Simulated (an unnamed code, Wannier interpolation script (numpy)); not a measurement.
**Is 2H ZrSe2 monolayer topological?**

Aim: the topological invariants of the filled bands of 2H ZrSe2 monolayer with spin–orbit coupling.

Program: the unnamed code. Level of theory: PBE, plane waves, spinors with spin–orbit coupling. Results are calculated unless marked as measured.

Report form: the programs' logs are mostly left out.

## Step 1: The structure

The cell holds 3 atoms: 1 Zr and 2 Se. Cell: a = 3.758 Å, b = 3.758 Å, c = 16.820 Å, α = 90.0°, β = 90.0°, γ = 120.0°. own sheet built from covalent radii, 13 A of vacuum; start for a relaxation. Vacuum lies along c.

As a file:

```cif
data_structure
_symmetry_space_group_name_H-M 'P 1'
_symmetry_Int_Tables_number 1
_cell_length_a 3.7583
_cell_length_b 3.7583
_cell_length_c 16.8200
_cell_angle_alpha 90.000
_cell_angle_beta 90.000
_cell_angle_gamma 120.000
_cell_volume 205.75
loop_
_atom_site_label
_atom_site_type_symbol
_atom_site_fract_x
_atom_site_fract_y
_atom_site_fract_z
_atom_site_occupancy
Zr1 Zr 0.00000 0.00000 0.50000 1
Se2 Se 0.33333 0.66667 0.61358 1
Se3 Se 0.33333 0.66667 0.38642 1
```

 

## Step 2: Coarse relaxation

The built sheet is only a guess, so atoms and in-plane cell are relaxed first, cheaply: no spin–orbit coupling and a coarse mesh. The height of the cell is held.

File input.yaml:

```yaml
crystal:
  lattice:
    - [3.7583, 0.0, 0.0]
    - [-1.87915, 3.254783, 0.0]
    - [0.0, 0.0, 16.82]
  atoms:
    - { symbol: Zr, position: [0.0, 0.0, 0.5] }
    - { symbol: Se, position: [0.33333333, 0.66666667, 0.61357876] }
    - { symbol: Se, position: [0.33333333, 0.66666667, 0.38642124] }
kpoints:
  mp_grid: { grid: [5, 5, 1] }
scf:
  occupations: { method: fermi_dirac, width: 0.05 }
  max_iter: 100
hamiltonian:
  xc: pbe
relax:
  adjacent_minimum: "off"
  f_tol: 0.05
  max_steps: 40
  cell: { fix: [c, alpha, beta] }
```

Command:

```
$ dft run input.yaml --threads 4 --pin off --max-ram 10240MiB --backend cpu --events-out ev --progress --plain --runs-dir out
```

Run time: 3.4 s. Hardware: 4 threads of Arm Neoverse V2, shared host; peak memory 0.46 GiB; 10 s of CPU time.

Step by step:

```tsv
step	energy less that of the first step (eV)	largest force component (eV/Å)	pressure (GPa)	volume (Å³)
1	0.0000	2.3264	-3.74	205.75
2	-0.5912	0.4058	-0.92	204.07
3	-0.6096	0.1544	0.27	199.70
4	-0.6115	0.0082	-0.01	200.28
5*	-0.6113	0.0080	-0.01	200.28
```

Relaxation steps marked * repeat the geometry before them on a plane-wave basis chosen anew for their cell, so energy and pressure can jump there.

The run keeps the 12 symmetry operations that it works with, so distortions that break them were not tested.

```tsv
cell as run	before	after	change
a (Å)	3.758	3.708	-1.3 %
b (Å)	3.758	3.708	-1.3 %
```

The atoms that moved most (Å, along periodic axes as changes of fractional coordinates times the final cell, across vacuum about the mean position):

```tsv
atom	dx	dy	dz	length
Se3	0.000	0.000	0.223	0.223
Se2	0.000	0.000	-0.223	0.223
```

The relaxed structure:

```cif
data_structure
_symmetry_space_group_name_H-M 'P 1'
_symmetry_Int_Tables_number 1
_cell_length_a 3.7080
_cell_length_b 3.7080
_cell_length_c 16.8200
_cell_angle_alpha 90.000
_cell_angle_beta 90.000
_cell_angle_gamma 120.000
_cell_volume 200.28
loop_
_atom_site_label
_atom_site_type_symbol
_atom_site_fract_x
_atom_site_fract_y
_atom_site_fract_z
_atom_site_occupancy
Zr1 Zr 0.00000 0.00000 0.50000 1
Se2 Se 0.33333 0.66667 0.60030 1
Se3 Se 0.33333 0.66667 0.39970 1
```

## Step 3: Relaxation

A finer mesh and a tighter force limit carry the relaxation on; a new start also renews the basis for the changed cell.

File input.yaml:

```yaml
crystal:
  lattice:
    - [3.7079832096, 0.0, 0.0]
    - [-1.8539916048, 3.2112076563, 0.0]
    - [0.0, 0.0, 16.82]
  atoms:
    - { symbol: Zr, position: [0.0, 0.0, 0.5] }
    - { symbol: Se, position: [0.3333333333, 0.6666666667, 0.6003019396] }
    - { symbol: Se, position: [0.3333333333, 0.6666666667, 0.3996980604] }
kpoints:
  mp_grid: { grid: [7, 7, 1] }
scf:
  occupations: { method: fermi_dirac, width: 0.05 }
  max_iter: 100
hamiltonian:
  xc: pbe
relax:
  adjacent_minimum: "off"
  f_tol: 0.01
  max_steps: 60
  cell: { fix: [c, alpha, beta] }
```

Wall time 1.7 s (4 threads); peak memory 0.46 GiB.

Little changed from the start: no atom moved by 0.005 Å and no cell edge by 0.1 %.

## Step 4: Self-consistent run, the unnamed code

Spin–orbit coupling can change the order of the bands, so the run uses two-component states.

input.yaml, the sections that differ from step 3:

```yaml
kpoints:
  mp_grid: { grid: [7, 7, 1] }
  band_path:
    path:
      - [0.0, 0.0, 0.0]
      - [0.5, 0.0, 0.0]
      - [0.3333333333, 0.3333333333, 0.0]
      - [0.0, 0.0, 0.0]
    npoints: 15
scf:
  occupations: { method: fermi_dirac, width: 0.05 }
  n_extra_bands: 14
  max_iter: 120
magnetization:
  noncollinear: true
  spin_orbit: true
output:
  write_bands: true
  eigenvalues: true
checkpoint:
  write: ck
# crystal, hamiltonian: as in step 3
# relax: removed
```

Run time: 24 s. Hardware: 4 threads; peak memory 1.1 GiB; 95 s of CPU time.

Read from the output:

```
Fermi energy                      : -0.3234 eV
gap, the smaller of mesh and path : 0.746 eV
```

The run, held to time reversal, converged; its Fermi energy lies at -0.32 eV on this program's zero.

## Step 5: Topological invariants

The run restarts from the converged density, follows the filled states over planes of the zone, and reads parities where the symmetry of the state allows it.

input.yaml, the sections that differ from step 4:

```yaml
kpoints:
  mp_grid: { grid: [7, 7, 1] }
checkpoint:
  read: ck
output:
  topological_invariants: true
# crystal, scf, hamiltonian, magnetization: as in step 4
```

The job ended after 29 s (4 threads; peak memory 1.1 GiB).

Planes of the zone:

```tsv
normal	place	result
b3	centre	ν = 0
```

The Z₂ index is 0: no edge states are protected by time reversal.

## Step 6: Outcome

| Quantity | Value |
| --- | --- |
| direct gap between filled and empty bands | open |
| Z₂ index of the sheet | 0 |

**Reading.** The Z₂ index is 0: no edge states are protected by time reversal.

[Logs and program files are shortened in this print: banners, set-up blocks, solver, clock and traceback lines can be left out without a mark of their own.]

[Logs are printed without paths, hosts, clocks, repeated set-up lines and the standing remarks that a program may print on its own settings, such as how far it seeks lower states.]

[Hosts, paths, dates, database ids (printed as entryN), source tags and the programs' standing remarks are cut or masked in the printed files.]

[Where a cell is said to come from a database of computed structures, the database is the Materials Project.]

[Lattice constants of own cells that a recipe calls measured were typed without a cited source.]
